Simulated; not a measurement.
**CN on Li(100): change of the work function**

Aim: the work function of Li(100) at several coverages of CN (bridge site), and the dipole that each adsorbate carries.

Program: an electronic-structure code. Level of theory: plane-wave DFT, LDA, built-in PAW, in the first sound run; inputs show where later runs differ. Results are calculated unless marked as measured.

## 1. The starting structure

The cell holds 5 atoms: 5 Li. Its edges and angles: a = 3.490 Å, b = 3.490 Å, c = 24.980 Å, α = 90.0°, β = 90.0°, γ = 90.0°. Vacuum lies along c.

## 2. The clean slab

The bare slab comes first, as the zero from which every change is counted. The two lowest layers are held at bulk places and the upper ones relax. The dipole correction removes the false field that a one-sided slab makes across the periodic vacuum, so each face gets a flat vacuum level of its own.

File input.yaml:

```yaml
crystal:
  lattice:
    - [3.49, 0.0, 0.0]
    - [0.0, 3.49, 0.0]
    - [0.0, 0.0, 24.98]
  atoms:
    - { symbol: Li, position: [0.0, 0.0, 0.3602882306] }
    - { symbol: Li, position: [0.5, 0.5, 0.4301441153] }
    - { symbol: Li, position: [0.0, 0.0, 0.5] }
    - { symbol: Li, position: [0.5, 0.5, 0.5698558847] }
    - { symbol: Li, position: [0.0, 0.0, 0.6397117694] }
kpoints:
  mp_grid: { grid: [9, 9, 1] }
hamiltonian:
  xc: lda
scf:
  occupations: { method: fermi_dirac, width: 0.1 }
  convergence: { dr2_threshold: 1.0e-08 }
efield:
  axis: 3
  dipole_correction: true
  ramp_position: 0.97
  ramp_width: 0.06
relax:
  f_tol: 0.02
  max_steps: 60
  constraints: [{ sites: [0, 1] }]
output:
  write_potential: true
  write_density: true
  volumetric_format: npy
```

Launch:

```console
dft run input.yaml --threads 4 --pin off --max-ram 6144MiB --backend cpu --events-out ev --progress --plain --runs-dir out
```

Numbers of over 12 decimals in the logs are rounded to 6 here.

Output:

```text
Engine: dft, aarch64-unknown-linux-gnu
Pseudopotentials: kind: paw
Pseudopotential: Li, paw, valence charge 3, recommended cutoff 420 eV (normal), Li.paw
Functional definition: SPW92
  exchange = slater_x
  correlation = pw_c
Crystal: 5 atoms, lattice volume = 304.259 Å³
Basis set: ecut = 420 eV, 5903 PW (Γ)
Bands: 13, of which v1, the nominal top of the filled ones, is band 8 counted from 1 (7 counted from 0)
Symmetry: 8 space group operations
k-points: 15 of 81
Non-local potential: Li, projectors of the file, l = 0: 3, l = 1: 2, l = 2: 1
PAW form: soft (Blöchl's): semilocal exchange-correlation on the pseudo side does not see the compensation charge
PAW one-centre angular grid: Li, 110 points (default); XC on 64 Gauss nodes
Initial density: superposition of atomic densities (neutral atoms: chi_scale 0, normalization atom), corrected by the library's trained network
Initial wavefunctions: pseudopotential atomic-orbital guess
Functional: x = slater, c = lda
SCF iter   1: F=—  HF=-1007.442165 eV  |F-HF|=—  |Δ(HF+E_count)|=         —  Δρ=2.57e-3  dr2=7.49e-3  ethr=1.77e-3  p=0.000 e·Å  D=8.57e-15 V/Å  ΔV_dip=-0.00 eV  dr2_dipole=1.84e-11  V_vac-E_F(+/−)=2.96/2.96 eV  ⟨swp⟩=7.3  Hψ=1375  notcnv=0
efield: sawtooth ramp at fractional position 0.9700 (set: `efield.ramp_position`, or a place that a band, a saddle search or an elastic batch's reference lends), width 0.0600; the density the first Hamiltonian is built on has a dipole p = 0.000 e·Å; the dipole correction subtracts the counter field D = 8.57e-15 V/Å, which shifts the + side's vacuum level by -0.00 eV against the − side's; the planar-averaged density in the ramp window peaks in size at 7.9e-6 e/Å³
preconditioner: auto → LDOS  [metal: Δε(μ)=0.121 eV  Ē_g=3.334 eV  σ=0.100 eV  W_gap=0.29  n_scr=12 (ndim 8)  ℏωp=4.8 eV  f_vac=0.528  D(μ)=2.35/eV (n_scr^D=8)  β→1.0]
SCF iter   2: F=—  HF=-1007.421017 eV  |F-HF|=—  |Δ(HF+E_count)|=   2.11e-2  Δρ=6.04e-4  dr2=6.21e-4  ethr=4.99e-5  p=0.000 e·Å  D=2.70e-6 V/Å  ΔV_dip=-0.00 eV  dr2_dipole=3.60e-10  V_vac-E_F(+/−)=3.05/3.05 eV  ⟨swp⟩=2.0  Hψ=509  notcnv=0
SCF iter   3: F=—  HF=-1007.419784 eV  |F-HF|=—  |Δ(HF+E_count)|=   1.23e-3  Δρ=6.35e-5  dr2=2.33e-5  ethr=4.14e-6  p=0.000 e·Å  D=1.67e-6 V/Å  ΔV_dip=-0.00 eV  dr2_dipole=1.59e-10  V_vac-E_F(+/−)=3.04/3.04 eV  ⟨swp⟩=2.0  Hψ=308  notcnv=0
SCF iter   4: F=—  HF=-1007.419796 eV  |F-HF|=—  |Δ(HF+E_count)|=   1.14e-5  Δρ=9.38e-6  dr2=4.41e-7  ethr=1.55e-7  p=0.000 e·Å  D=4.53e-7 V/Å  ΔV_dip=-0.00 eV  dr2_dipole=6.86e-13  V_vac-E_F(+/−)=3.05/3.05 eV  ⟨swp⟩=1.1  Hψ=197  notcnv=0
SCF iter   5: F=—  HF=-1007.419799 eV  |F-HF|=—  |Δ(HF+E_count)|=   3.02e-6  Δρ=1.01e-6  dr2=1.84e-8  ethr=2.94e-9  p=0.000 e·Å  D=1.51e-7 V/Å  ΔV_dip=-0.00 eV  dr2_dipole=6.87e-13  V_vac-E_F(+/−)=3.05/3.05 eV  ⟨swp⟩=1.9  Hψ=236  notcnv=0
SCF iter   6: F=-1007.419799 eV  HF=-1007.419799 eV  |F-HF|=3.49e-10  |Δ(HF+E_count)|=   1.19e-8  Δρ=3.30e-7  dr2=1.44e-9  ethr=6.67e-11  p=0.000 e·Å  D=5.06e-8 V/Å  ΔV_dip=-0.00 eV  dr2_dipole=4.10e-14  V_vac-E_F(+/−)=3.05/3.05 eV  ⟨swp⟩=7.1  Hψ=838  notcnv=0
SCF 1 converged in 6 iterations: F = -1007.419799 eV  dr2 = 1.44e-9
  greatest PAW one-centre occupation: 1.000 electrons in one spin orbital (limit 2), on the Li atom at site 1 (counted from 0), in its partial waves of l = 0
relax step   1: F+E_penalty+E_count = -1007.41979878 eV  Δ(F+E_penalty+E_count) = +0.000e0 eV  max|allowed force component| = 9.898e-2 eV/Å  Δτ_max = 0.0000 Å  (6 SCF iters, accepted)
Initial density: handed on by an earlier stage of this run
Initial wavefunctions: those handed on with the density
iter 1 solved again at ethr=2.38e-3 eV; its pass at ethr=3.10e-3 eV (dr2=3.57e-1 eV) is discarded
SCF iter   1: F=—  HF=-1007.469147 eV  |F-HF|=—  |Δ(HF+E_count)|=         —  Δρ=2.52e-3  dr2=3.57e-1  ethr=2.38e-3  p=-0.000 e·Å  D=-1.14e-7 V/Å  ΔV_dip=0.00 eV  dr2_dipole=5.98e-2  V_vac-E_F(+/−)=3.10/3.10 eV  ⟨swp⟩=1.0  Hψ=1119  notcnv=0
efield: sawtooth ramp at fractional position 0.9700 (set: `efield.ramp_position`, or a place that a band, a saddle search or an elastic batch's reference lends), width 0.0600; the density the first Hamiltonian is built on has a dipole p = -0.000 e·Å; the dipole correction subtracts the counter field D = -1.14e-7 V/Å, which shifts the + side's vacuum level by +0.00 eV against the − side's; the planar-averaged density in the ramp window peaks in size at 1.2e-6 e/Å³
preconditioner: auto → LDOS  [metal: Δε(μ)=0.112 eV  Ē_g=3.401 eV  σ=0.100 eV  W_gap=0.27  n_scr=12 (ndim 8)  ℏωp=4.8 eV  f_vac=0.541  D(μ)=2.10/eV (n_scr^D=8)  β→1.0]
SCF iter   2: F=—  HF=-1007.442889 eV  |F-HF|=—  |Δ(HF+E_count)|=   2.63e-2  Δρ=7.81e-4  dr2=3.26e-2  ethr=2.38e-3  p=0.010 e·Å  D=6.20e-3 V/Å  ΔV_dip=-0.15 eV  dr2_dipole=1.16e-2  V_vac-E_F(+/−)=2.87/3.03 eV  ⟨swp⟩=1.7  Hψ=210  notcnv=0
SCF iter   3: F=—  HF=-1007.441917 eV  |F-HF|=—  |Δ(HF+E_count)|=   9.72e-4  Δρ=1.68e-4  dr2=5.62e-4  ethr=2.17e-4  p=0.004 e·Å  D=2.17e-3 V/Å  ΔV_dip=-0.05 eV  dr2_dipole=2.30e-5  V_vac-E_F(+/−)=2.98/3.03 eV  ⟨swp⟩=1.3  Hψ=229  notcnv=0
SCF iter   4: F=—  HF=-1007.441917 eV  |F-HF|=—  |Δ(HF+E_count)|=   2.31e-7  Δρ=3.54e-5  dr2=3.90e-5  ethr=3.75e-6  p=0.002 e·Å  D=1.02e-3 V/Å  ΔV_dip=-0.03 eV  dr2_dipole=2.21e-5  V_vac-E_F(+/−)=3.01/3.03 eV  ⟨swp⟩=1.0  Hψ=203  notcnv=0
SCF iter   5: F=—  HF=-1007.441917 eV  |F-HF|=—  |Δ(HF+E_count)|=   2.37e-7  Δρ=8.55e-6  dr2=2.44e-6  ethr=2.60e-7  p=0.001 e·Å  D=3.98e-4 V/Å  ΔV_dip=-0.01 eV  dr2_dipole=1.48e-8  V_vac-E_F(+/−)=3.02/3.03 eV  ⟨swp⟩=1.3  Hψ=209  notcnv=0
SCF iter   6: F=—  HF=-1007.441917 eV  |F-HF|=—  |Δ(HF+E_count)|=   1.52e-7  Δρ=2.46e-6  dr2=9.29e-8  ethr=1.63e-8  p=0.000 e·Å  D=2.07e-4 V/Å  ΔV_dip=-0.01 eV  dr2_dipole=4.26e-9  V_vac-E_F(+/−)=3.02/3.03 eV  ⟨swp⟩=1.4  Hψ=203  notcnv=0
SCF iter   7: F=-1007.441917 eV  HF=-1007.441917 eV  |F-HF|=9.05e-10  |Δ(HF+E_count)|=   1.37e-8  Δρ=5.07e-7  dr2=2.85e-9  ethr=6.67e-11  p=0.000 e·Å  D=1.82e-4 V/Å  ΔV_dip=-0.00 eV  dr2_dipole=1.67e-10  V_vac-E_F(+/−)=3.02/3.03 eV  ⟨swp⟩=7.4  Hψ=880  notcnv=0
SCF 2 converged in 7 iterations: F = -1007.441917 eV  dr2 = 2.85e-9
  greatest PAW one-centre occupation: 1.000 electrons in one spin orbital (limit 2), on the Li atom at site 2 (counted from 0), in its partial waves of l = 0
relax step   2: F+E_penalty+E_count = -1007.44191704 eV  Δ(F+E_penalty+E_count) = -2.212e-2 eV  max|allowed force component| = 5.342e-2 eV/Å  Δτ_max = 0.1922 Å  (7 SCF iters, accepted)
iter 1 solved again at ethr=1.08e-3 eV; its pass at ethr=3.10e-3 eV (dr2=1.62e-1 eV) is discarded
SCF iter   1: F=—  HF=-1007.464696 eV  |F-HF|=—  |Δ(HF+E_count)|=         —  Δρ=1.95e-3  dr2=1.65e-1  ethr=1.08e-3  p=0.000 e·Å  D=1.82e-4 V/Å  ΔV_dip=-0.00 eV  dr2_dipole=2.10e-2  V_vac-E_F(+/−)=3.08/3.08 eV  ⟨swp⟩=1.0  Hψ=1084  notcnv=0
efield: sawtooth ramp at fractional position 0.9700 (set: `efield.ramp_position`, or a place that a band, a saddle search or an elastic batch's reference lends), width 0.0600; the density the first Hamiltonian is built on has a dipole p = 0.000 e·Å; the dipole correction subtracts the counter field D = 1.82e-4 V/Å, which shifts the + side's vacuum level by -0.00 eV against the − side's; the planar-averaged density in the ramp window peaks in size at 9.0e-7 e/Å³
preconditioner: auto → LDOS  [metal: Δε(μ)=0.113 eV  Ē_g=3.416 eV  σ=0.100 eV  W_gap=0.27  n_scr=12 (ndim 8)  ℏωp=4.8 eV  f_vac=0.549  D(μ)=2.07/eV (n_scr^D=8)  β→1.0]
SCF iter   2: F=—  HF=-1007.452130 eV  |F-HF|=—  |Δ(HF+E_count)|=   1.26e-2  Δρ=5.64e-4  dr2=1.22e-2  ethr=1.08e-3  p=0.006 e·Å  D=3.77e-3 V/Å  ΔV_dip=-0.09 eV  dr2_dipole=3.49e-3  V_vac-E_F(+/−)=2.92/3.01 eV  ⟨swp⟩=1.9  Hψ=225  notcnv=0
SCF iter   3: F=—  HF=-1007.451889 eV  |F-HF|=—  |Δ(HF+E_count)|=   2.41e-4  Δρ=1.25e-4  dr2=2.75e-4  ethr=8.17e-5  p=0.001 e·Å  D=6.91e-4 V/Å  ΔV_dip=-0.02 eV  dr2_dipole=7.29e-6  V_vac-E_F(+/−)=3.00/3.02 eV  ⟨swp⟩=1.4  Hψ=203  notcnv=0
SCF iter   4: F=—  HF=-1007.451899 eV  |F-HF|=—  |Δ(HF+E_count)|=   9.74e-6  Δρ=2.54e-5  dr2=1.13e-5  ethr=1.83e-6  p=-0.001 e·Å  D=-3.35e-4 V/Å  ΔV_dip=0.01 eV  dr2_dipole=4.98e-6  V_vac-E_F(+/−)=3.02/3.02 eV  ⟨swp⟩=1.0  Hψ=219  notcnv=0
SCF iter   5: F=—  HF=-1007.451899 eV  |F-HF|=—  |Δ(HF+E_count)|=   3.73e-7  Δρ=4.81e-6  dr2=8.87e-7  ethr=7.56e-8  p=-0.001 e·Å  D=-7.80e-4 V/Å  ΔV_dip=0.02 eV  dr2_dipole=5.53e-8  V_vac-E_F(+/−)=3.04/3.02 eV  ⟨swp⟩=1.7  Hψ=217  notcnv=0
SCF iter   6: F=—  HF=-1007.451901 eV  |F-HF|=—  |Δ(HF+E_count)|=   1.73e-6  Δρ=1.40e-6  dr2=1.79e-8  ethr=5.92e-9  p=-0.001 e·Å  D=-8.58e-4 V/Å  ΔV_dip=0.02 eV  dr2_dipole=5.12e-11  V_vac-E_F(+/−)=3.04/3.02 eV  ⟨swp⟩=1.2  Hψ=198  notcnv=0
SCF iter   7: F=-1007.451901 eV  HF=-1007.451901 eV  |F-HF|=5.70e-10  |Δ(HF+E_count)|=   8.50e-9  Δρ=2.64e-7  dr2=3.92e-10  ethr=6.67e-11  p=-0.001 e·Å  D=-8.68e-4 V/Å  ΔV_dip=0.02 eV  dr2_dipole=5.11e-12  V_vac-E_F(+/−)=3.04/3.02 eV  ⟨swp⟩=7.3  Hψ=853  notcnv=0
SCF 3 converged in 7 iterations: F = -1007.451901 eV  dr2 = 3.92e-10
relax step   3: F+E_penalty+E_count = -1007.45190113 eV  Δ(F+E_penalty+E_count) = -9.984e-3 eV  max|allowed force component| = 6.166e-2 eV/Å  Δτ_max = 0.1971 Å  (7 SCF iters, accepted)
[...]
relax step   4: F+E_penalty+E_count = -1007.45322060 eV  Δ(F+E_penalty+E_count) = -1.319e-3 eV  max|allowed force component| = 5.907e-2 eV/Å  Δτ_max = 0.1722 Å  (7 SCF iters, accepted)
SCF iter   1: F=—  HF=-1007.458125 eV  |F-HF|=—  |Δ(HF+E_count)|=         —  Δρ=8.75e-4  dr2=3.43e-2  ethr=2.50e-3  p=-0.000 e·Å  D=-5.96e-5 V/Å  ΔV_dip=0.00 eV  dr2_dipole=2.67e-3  V_vac-E_F(+/−)=3.00/3.00 eV  ⟨swp⟩=2.3  Hψ=565  notcnv=0
efield: sawtooth ramp at fractional position 0.9700 (set: `efield.ramp_position`, or a place that a band, a saddle search or an elastic batch's reference lends), width 0.0600; the density the first Hamiltonian is built on has a dipole p = -0.000 e·Å; the dipole correction subtracts the counter field D = -5.96e-5 V/Å, which shifts the + side's vacuum level by +0.00 eV against the − side's; the planar-averaged density in the ramp window peaks in size at 1.4e-6 e/Å³
preconditioner: auto → LDOS  [metal: Δε(μ)=0.079 eV  Ē_g=3.373 eV  σ=0.100 eV  W_gap=0.19  n_scr=12 (ndim 8)  ℏωp=4.8 eV  f_vac=0.549  D(μ)=2.20/eV (n_scr^D=8)  β→1.0]
SCF iter   2: F=—  HF=-1007.454734 eV  |F-HF|=—  |Δ(HF+E_count)|=   3.39e-3  Δρ=2.76e-4  dr2=2.41e-3  ethr=2.28e-4  p=-0.002 e·Å  D=-1.36e-3 V/Å  ΔV_dip=0.03 eV  dr2_dipole=5.39e-4  V_vac-E_F(+/−)=3.06/3.03 eV  ⟨swp⟩=1.3  Hψ=320  notcnv=0
SCF iter   3: F=—  HF=-1007.454763 eV  |F-HF|=—  |Δ(HF+E_count)|=   2.83e-5  Δρ=6.11e-5  dr2=1.03e-4  ethr=1.60e-5  p=-0.002 e·Å  D=-1.20e-3 V/Å  ΔV_dip=0.03 eV  dr2_dipole=2.48e-5  V_vac-E_F(+/−)=3.04/3.01 eV  ⟨swp⟩=1.3  Hψ=202  notcnv=0
SCF iter   4: F=—  HF=-1007.454762 eV  |F-HF|=—  |Δ(HF+E_count)|=   1.20e-7  Δρ=1.87e-5  dr2=4.97e-6  ethr=6.86e-7  p=-0.001 e·Å  D=-8.62e-4 V/Å  ΔV_dip=0.02 eV  dr2_dipole=2.78e-11  V_vac-E_F(+/−)=3.04/3.01 eV  ⟨swp⟩=1.2  Hψ=198  notcnv=0
SCF iter   5: F=—  HF=-1007.454765 eV  |F-HF|=—  |Δ(HF+E_count)|=   3.02e-6  Δρ=3.17e-6  dr2=3.91e-7  ethr=3.31e-8  p=-0.001 e·Å  D=-7.23e-4 V/Å  ΔV_dip=0.02 eV  dr2_dipole=1.79e-7  V_vac-E_F(+/−)=3.03/3.01 eV  ⟨swp⟩=1.9  Hψ=218  notcnv=0
SCF iter   6: F=—  HF=-1007.454766 eV  |F-HF|=—  |Δ(HF+E_count)|=   1.68e-8  Δρ=6.87e-7  dr2=2.06e-8  ethr=2.61e-9  p=-0.001 e·Å  D=-6.83e-4 V/Å  ΔV_dip=0.02 eV  dr2_dipole=4.97e-9  V_vac-E_F(+/−)=3.03/3.01 eV  ⟨swp⟩=1.1  Hψ=196  notcnv=0
SCF iter   7: F=-1007.454766 eV  HF=-1007.454766 eV  |F-HF|=1.01e-10  |Δ(HF+E_count)|=   4.45e-9  Δρ=1.33e-7  dr2=4.75e-10  ethr=6.67e-11  p=-0.001 e·Å  D=-6.79e-4 V/Å  ΔV_dip=0.02 eV  dr2_dipole=1.27e-10  V_vac-E_F(+/−)=3.03/3.01 eV  ⟨swp⟩=6.8  Hψ=824  notcnv=0
SCF 5 converged in 7 iterations: F = -1007.454766 eV  dr2 = 4.75e-10
relax step   5: F+E_penalty+E_count = -1007.45476552 eV  Δ(F+E_penalty+E_count) = -1.545e-3 eV  max|allowed force component| = 2.477e-3 eV/Å  Δτ_max = 0.0672 Å  (7 SCF iters, accepted)
NSCF: frozen V_eff on 15 k-points
the band table was solved once a step of the walk had ended and its energy, with any forces and stress, was formed, with the checks that follow a solve (1600 applications of the Hamiltonian). They found nothing against the state; the energy, forces and stress were not computed again (output.eigenvalues in the input reference)
SCF converged after 7 iterations
Free energy (F): -1007.454766 eV
Harris-Foulkes:  -1007.454766 eV  (|F-HF|=1.01e-10)
Internal energy: -1007.379218 eV  (E = F + TS)
E sigma→0 (E₀):  -1007.416992 eV
Entropy (-TS):   -0.075548 eV (-15.110 meV/atom)
Fermi energy:    -1.610400 eV
Dipole field:    D = -0.000691 V/Å  (p = -0.001162 e·Å, saw-weighted, corrected)
Work function:   Φ+ = 3.0318 eV   Φ− = 3.0146 eV
Levels:          The Fermi level and band energies are counted from a zero that moves with the ramp; work functions are not
--- Per-component energies (eV) ---
  E_band       = -489.127441
  E_kinetic    = 104.693153
  E_local      = -3882.211021  (includes V_loc(G=0)·N_el)
  E_nonlocal   = -165.526216
  E_hartree    = 1786.571842
  E_xc         = -48.119014
  E_vxc        = -62.702476  (∫ρ·V_xc dr)
  E_paw        = -92.277897  (= ΣΔE_a)
  E_vpaw       = -56.522504  (= ΣTr[D̂ρ^β])
  E_aug_tail   = 0.000090  (compensation charges beyond the density's cutoff)
  E_efield     = 0.000000  (sawtooth field / dipole correction)
  E_vefield    = -0.002268  (∫n·V_field dr)
  E_ewald      = 1289.489844
  E_smearing   = -0.075548  (= −TS)
  E_closure    = -0.000000  (closes the sum)
  Σ components = -1007.454766   (vs F -1007.454766, Δ=0.00e0)
--- Forces (eV/Å), atoms counted from 1 ---
  atom   1  Li     0.00000000     0.00000000     0.05075661
  atom   2  Li     0.00000000     0.00000000    -0.05014713
  atom   3  Li    -0.00000000     0.00000000     0.00189642
  atom   4  Li    -0.00000000     0.00000000    -0.00247727
  atom   5  Li    -0.00000000     0.00000000    -0.00002121
  max |Σ_I F_I| component: 7.42e-6 eV/Å
--- Band table (eV; the first three rows and the last of 15) ---
  k-point 0: bands = [... 4 lower, -47.0680, -4.8882, -4.0701, -2.8288, -1.5439, -0.3069, 1.0939, 1.3224, ... 1 higher]
  k-point 1: bands = [... 4 lower, -47.0684, -4.7780, -3.9569, -2.7139, -1.4234, -0.1886, 1.2082, 1.4598, ... 1 higher]
  k-point 2: bands = [... 4 lower, -47.0693, -4.4459, -3.6182, -2.3771, -1.0914, 0.0473, 0.9276, 1.3263, ... 1 higher]
  k-point 14: bands = [... 4 lower, -47.0699, -1.6224, -1.2297, -0.5673, -0.0667, 0.8160, 1.5143, 1.5483, ... 1 higher]
--- Relaxed structure (5 steps of the walk, 5 accepted, 0 SCFs on fresh bases) ---
  F+E_penalty+E_count = -1007.45476552 eV   max|allowed force component| = 2.477e-3 eV/Å
  atoms:
    - { symbol: Li, position: [0.0, 0.0, 0.360288] }
    - { symbol: Li, position: [0.5, 0.5, 0.4301441153] }
    - { symbol: Li, position: [0, 0.0, 0.491803] }
    - { symbol: Li, position: [0.5, 0.5, 0.553472] }
    - { symbol: Li, position: [0, 0.0, 0.620479] }
```

Wall time 4.3 s (4 threads of Arm Neoverse V2, shared host); peak memory 0.51 GiB; 16 s of CPU time.

Relaxation path:

```tsv
step	energy less that of the first step (eV)	largest force component (eV/Å)
1	0.0000	0.0990
2	-0.0221	0.0534
3	-0.0321	0.0617
4	-0.0334	0.0591
5	-0.0350	0.0025
```

The run keeps the 8 symmetry operations that it works with, so distortions that break them were not tested.

The atoms that moved most (Å):

```tsv
atom	dx	dy	dz	length
Li5	0.000	0.000	-0.480	0.480
Li4	0.000	0.000	-0.409	0.409
Li3	0.000	0.000	-0.205	0.205
```

Final coordinates:

```xyz
5
Lattice="3.4900 0.0000 0.0000 0.0000 3.4900 0.0000 0.0000 0.0000 24.9800" Properties=species:S:1:pos:R:3
Li    0.0000    0.0000    9.0000
Li    1.7450    1.7450   10.7450
Li    0.0000    0.0000   12.2852
Li    1.7450    1.7450   13.8257
Li    0.0000    0.0000   15.4996
```

This step gave:

| Item | Value |
| --- | --- |
| energy at zero smearing | -1007.4170 eV |
| work function, upper face | 3.032 eV |
| dipole along the normal | -0.001162 e·Å |

Running mean over 1.745 Å of the planar mean; the ramp of the sawtooth is left out. The electron's electrostatic potential energy less the Fermi level by z:

```tsv
z (Å)	electron's electrostatic potential energy less the Fermi level (eV)
4	3.01
5	3.01
6	2.95
7	2.64
8	1.06
9	-0.697
10	-0.571
11	-0.723
12	-0.789
13	-0.950
14	-0.617
15	-0.821
16	-0.200
17	2.18
18	2.88
19	3.01
20	3.03
21	3.03
```

The relaxation took 5 steps and lowered the energy by 0.035 eV; the largest force on the free atoms ends at 0.0025 eV/Å.

The work function of the upper face is 3.03 eV.

(Continued in part 2 of 5.)

[Logs are printed without paths, hosts, clocks, repeated set-up lines and the standing remarks that a program may print on its own settings, such as how far it seeks lower states.]

[Hosts, paths, dates, database ids (printed as entryN), source tags and the programs' standing remarks are cut or masked in the printed files.]

[Maps of the electrostatic potential energy from the program leave out the sawtooth potential of an applied field or a dipole correction, so their vacuum need not be flat; planar profiles and work functions include it.]
